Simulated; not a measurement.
**Pd(111) / 4 layers Os(0001) / Pd(111): conductance against the span of the transmission's k-mesh**

A convergence study of Pd(111) / 4 layers Os(0001) / Pd(111) over the span of the transmission's k-mesh.

Method: plane-wave DFT, PBE, PAW files; ballistic transport by layer matching (Landauer), zero bias.

Report form: the programs' logs are mostly left out.

## (1) Set-up

The cell holds 14 atoms: 10 Pd and 4 Os. Cell: a = 2.751 Å, b = 2.751 Å, c = 30.994 Å, α = 90.0°, β = 90.0°, γ = 120.0°. It derives from Pd and Os. Regions: lead, 10 atoms (10 Pd); films, 4 atoms (4 Os). The structure is stacked along c, and the current runs across the ab planes.

## (2) Rung 1

This rung of a ladder sets the span of the transmission's k-mesh to 10 Å, coarser than advised. Energies from -0.27 to 0.27 eV in steps of 0.036 eV cover the slope of the Fermi function at 300 K, so the program can form a conductance.

input.yaml

```yaml
crystal:
  lattice:
    - [2.7505039575, 0.0, 0.0]
    - [-1.3752519787, 2.3820063004, 0.0]
    - [0.0, 0.0, 30.9944276057]
  atoms:
    - { symbol: Pd, position: [0.0, 0.0, 0.0362287232] }
    - { symbol: Pd, position: [0.3333333333, 0.6666666667, 0.1086861696] }
    - { symbol: Pd, position: [0.6666666667, 0.3333333333, 0.181143616] }
    - { symbol: Pd, position: [0.0, 0.0, 0.2536010624] }
    - { symbol: Os, position: [0.3333333333, 0.6666666667, 0.3242579776] }
    - { symbol: Os, position: [0.6666666667, 0.3333333333, 0.3931143616] }
    - { symbol: Os, position: [0.3333333333, 0.6666666667, 0.4619707456] }
    - { symbol: Os, position: [0.6666666667, 0.3333333333, 0.5308271296] }
    - { symbol: Pd, position: [0.0, 0.0, 0.6014840448] }
    - { symbol: Pd, position: [0.3333333333, 0.6666666667, 0.6739414912] }
    - { symbol: Pd, position: [0.6666666667, 0.3333333333, 0.7463989376] }
    - { symbol: Pd, position: [0.0, 0.0, 0.818856384] }
    - { symbol: Pd, position: [0.3333333333, 0.6666666667, 0.8913138304] }
    - { symbol: Pd, position: [0.6666666667, 0.3333333333, 0.9637712768] }
kpoints:
  mp_grid: { grid: [13, 13, 1] }
hamiltonian:
  xc: pbe
scf:
  occupations: { method: fermi_dirac, width: 0.1 }
output:
  transmission: { leads: [[0, 1]], kmesh: [6, 6], e_range: [-0.27, 0.27], de: 0.036 }
```

Started as:

```
> dft run input.yaml --threads 4 --pin off --max-ram 8192MiB --backend cpu --events-out ev --progress --plain --runs-dir out
```

Elapsed: 18 s, on 4 threads of Arm Neoverse V1, shared host; peak memory 1.1 GiB; 65 s of CPU time.

The run finished; it serves as a test, and its numbers are not taken as the result.

## (3) Rung 2

This rung of a ladder sets the span of the transmission's k-mesh to 20 Å, coarser than advised.

Edit input.yaml of step 2 so:

```diff
@@ -27,2 +27,6 @@
 output:
-  transmission: { leads: [[0, 1]], kmesh: [6, 6], e_range: [-0.27, 0.27], de: 0.036 }
+  transmission:
+    leads: [[0, 1]]
+    kmesh: [10, 10]
+    e_range: [-0.27, 0.27]
+    de: 0.036
```

Run time: 24 s. Hardware: 4 threads; peak memory 1.1 GiB; 86 s of CPU time.

The run finished; it serves as a test, and its numbers are not taken as the result.

## (4) Rung 3

This rung of a ladder sets the span of the transmission's k-mesh to 35 Å.

Edit input.yaml of step 3 so:

```diff
@@ -29,3 +29,3 @@
     leads: [[0, 1]]
-    kmesh: [10, 10]
+    kmesh: [16, 16]
     e_range: [-0.27, 0.27]
```

Elapsed: 41 s, on 4 threads; peak memory 1.1 GiB; 2.3 min of CPU time.

This step gave:

* free energy: -115266.5097 eV
* energy at zero smearing: -115266.1875 eV
* Fermi energy: 21.65 eV
* cell area: 6.552 Å²
* step of the lead's potential: 6.4 meV
* ballistic conductance of the lead: 1.51e15 S/m²
* estimated errors of the lead's conductance: 0, 7.4, 12.4 % (band edges, k-mesh, distance from neutral)
* lead conductance per cell: 1.278 G₀
* conductance of the junction: 5.61e14 S/m²
* junction conductance per cell: 0.4748 G₀
* estimated errors of the junction's conductance: 0.3, 9.8, 17.4, 7.4, 3.3 % (energy step, band edges, k-mesh, leads' steps, distance from neutral)
* area resistance that the stack adds (contact term taken off, spin by spin): 1.119 fΩ m²

Per spin. The transmission, zone mean by energy, zero at the Fermi level:

```
energy (eV)  transmission, zone mean
     -0.270                    0.669
     -0.234                    0.629
     -0.198                    0.577
     -0.162                    0.584
     -0.126                    0.560
     -0.090                    0.534
     -0.054                    0.500
     -0.018                    0.476
      0.018                    0.457
      0.054                    0.504
      0.090                    0.430
      0.126                    0.331
      0.162                    0.274
      0.198                    0.242
      0.234                    0.232
      0.270                    0.186
```

The lead's potential steps by 6.4 meV from period to period, small in itself. The program estimates the junction's conductance to 17 % from the k-mesh, 3.3 % from the leads' distance from neutral and 7.4 % from their steps.

## (5) Rung 4

This rung of a ladder sets the span of the transmission's k-mesh to 60 Å.

Edit input.yaml of step 4 so:

```diff
@@ -29,3 +29,3 @@
     leads: [[0, 1]]
-    kmesh: [16, 16]
+    kmesh: [26, 26]
     e_range: [-0.27, 0.27]
```

The job ended after 76 s (4 threads; peak memory 1.1 GiB).

This step gave:

| Item | Value |
| --- | --- |
| ballistic conductance of the lead | 1.53e15 S/m² |
| estimated errors of the lead's conductance | 0, 2.7, 16 % (band edges, k-mesh, distance from neutral) |
| lead conductance per cell | 1.298 G₀ |
| conductance of the junction | 5.56e14 S/m² |
| junction conductance per cell | 0.4706 G₀ |
| estimated errors of the junction's conductance | 0.4, 0.9, 5.9, 7.8, 4.2 % (energy step, band edges, k-mesh, leads' steps, distance from neutral) |
| area resistance that the stack adds (contact term taken off, spin by spin) | 1.145 fΩ m² |

The conductance of the junction is 5.6e14 S/m², 0.89 % under the 5.6e14 S/m² of the last finished run, within the error estimates, leads' steps apart, of 17 and 5.9 %.

## (6) Rung 5

This rung of a ladder sets the span of the transmission's k-mesh to 100 Å.

Edit input.yaml of step 5 so:

```diff
@@ -29,3 +29,3 @@
     leads: [[0, 1]]
-    kmesh: [26, 26]
+    kmesh: [42, 42]
     e_range: [-0.27, 0.27]
```

Wall time 3 min (4 threads); peak memory 1.1 GiB; 9.5 min of CPU time.

This step gave:

| Property | Result |
| --- | --- |
| ballistic conductance of the lead | 1.56e15 S/m² |
| estimated errors of the lead's conductance | 0, 2.1, 14.6 % (band edges, k-mesh, distance from neutral) |
| lead conductance per cell | 1.321 G₀ |
| conductance of the junction | 5.40e14 S/m² |
| junction conductance per cell | 0.4566 G₀ |
| estimated errors of the junction's conductance | 0.7, 1.9, 3, 11.4, 6.2 % (energy step, band edges, k-mesh, leads' steps, distance from neutral) |
| area resistance that the stack adds (contact term taken off, spin by spin) | 1.212 fΩ m² |

Per spin. Transmission, zone mean against energy, zero at the Fermi level:

```
energy (eV)  transmission, zone mean
     -0.270                    0.629
     -0.234                    0.617
     -0.198                    0.606
     -0.162                    0.556
     -0.126                    0.539
     -0.090                    0.526
     -0.054                    0.492
     -0.018                    0.465
      0.018                    0.451
      0.054                    0.414
      0.090                    0.366
      0.126                    0.333
      0.162                    0.277
      0.198                    0.247
      0.234                    0.209
      0.270                    0.194
```

The conductance of the junction is 5.4e14 S/m², 3.0 % under the 5.6e14 S/m² of the last finished run, within the error estimates, leads' steps apart, of 5.9 and 6.2 %. The estimate from the leads' steps, 11 %, is larger still.

## (7) Rung 6

This rung of a ladder sets the span of the transmission's k-mesh to 150 Å.

Edit input.yaml of step 6 so:

```diff
@@ -29,3 +29,3 @@
     leads: [[0, 1]]
-    kmesh: [42, 42]
+    kmesh: [64, 64]
     e_range: [-0.27, 0.27]
```

Wall time 6.2 min (4 threads); peak memory 1.1 GiB.

This step gave:

* estimated errors of the lead's conductance: 0, 1.2, 14 % (band edges, k-mesh, distance from neutral)
* lead conductance per cell: 1.316 G₀
* conductance of the junction: 5.38e14 S/m²
* junction conductance per cell: 0.4553 G₀
* estimated errors of the junction's conductance: 1.2, 1.6, 1.3, 11.3, 6 % (energy step, band edges, k-mesh, leads' steps, distance from neutral)
* area resistance that the stack adds (contact term taken off, spin by spin): 1.215 fΩ m²

Per spin. Transmission, zone mean against energy, zero at the Fermi level:

```
energy (eV)  transmission, zone mean
     -0.270                    0.631
     -0.234                    0.622
     -0.198                    0.598
     -0.162                    0.570
     -0.126                    0.531
     -0.090                    0.519
     -0.054                    0.497
     -0.018                    0.465
      0.018                    0.449
      0.054                    0.423
      0.090                    0.375
      0.126                    0.331
      0.162                    0.285
      0.198                    0.249
      0.234                    0.206
      0.270                    0.183
```

The conductance of the junction is 5.4e14 S/m², 0.28 % under the 5.4e14 S/m² of the last finished run, within the error estimates, leads' steps apart, of 6.2 and 6 %. The estimate from the leads' steps, 11 %, is larger still.

## (8) The ladder

Times are for 4 threads of Arm Neoverse V1, shared host. The series side by side:

```
no.  rung (Å)  conductance of the junction (S/m²)  area resistance that the stack adds (contact term taken off, spin by spin) (fΩ m²)     time  memory (GiB)
  1        35                             5.61e14                                                                               1.119     41 s           1.1
  2        60                             5.56e14                                                                               1.145     76 s           1.1
  3       100                             5.40e14                                                                               1.212    3 min           1.1
  4       150                             5.38e14                                                                               1.215  6.2 min           1.1
```

The runs together. Transmission, zone mean against energy, zero at the Fermi level:

```
energy (eV)     35     60    100    150
     -0.270  0.669  0.618  0.629  0.631
     -0.234  0.629  0.618  0.617  0.622
     -0.198  0.577  0.589  0.606  0.598
     -0.162  0.584  0.523  0.556  0.570
     -0.126  0.560  0.510  0.539  0.531
     -0.090  0.534  0.492  0.526  0.519
     -0.054  0.500  0.492  0.492  0.497
     -0.018  0.476  0.503  0.465  0.465
      0.018  0.457  0.464  0.451  0.449
      0.054  0.504  0.420  0.414  0.423
      0.090  0.430  0.385  0.366  0.375
      0.126  0.331  0.317  0.333  0.331
      0.162  0.274  0.290  0.277  0.285
      0.198  0.242  0.252  0.247  0.249
      0.234  0.232  0.190  0.209  0.206
      0.270  0.186  0.181  0.194  0.183
```

## (9) Outcome

- conductance, span of the transmission's k-mesh 35: 0.5615×10¹⁵ S/m²
- conductance, span of the transmission's k-mesh 60: 0.5565×10¹⁵ S/m²
- conductance, span of the transmission's k-mesh 100: 0.5400×10¹⁵ S/m²
- conductance, span of the transmission's k-mesh 150: 0.5384×10¹⁵ S/m²

What this shows: Over the ladder the conductance spans 31 %. Distance from the last rung (150, 6.2 min): 10: 20 % in 18 s; 20: 8.7 % in 24 s; 35: 4.3 % in 41 s; 60: 3.4 % in 76 s; 100: 0.28 % in 3 min. From 100 on, every rung lies within 2 % of the last, at 48 % of its time. The area resistance, a difference of two terms and so more sensitive, spans 1.12 to 1.21 fΩ m² over the rungs at advised settings. The last rung is a reference, not a proven limit, and errors from the settings that all rungs share don't show in this ladder. Spin-orbit coupling is left out, which matters for Os. Among the rungs at advised settings, the program's error estimates for the conductances, leads' steps apart, run from 5.9 to 17 %. Os(0001) is stretched by 0.60 % in plane to fit Pd(111), at its own atomic volume.

[Logs are printed without paths, hosts, clocks, repeated set-up lines and the standing remarks that a program may print on its own settings, such as how far it seeks lower states.]

[Hosts, paths, dates, database ids (printed as entryN), source tags and the programs' standing remarks are cut or masked in the printed files.]
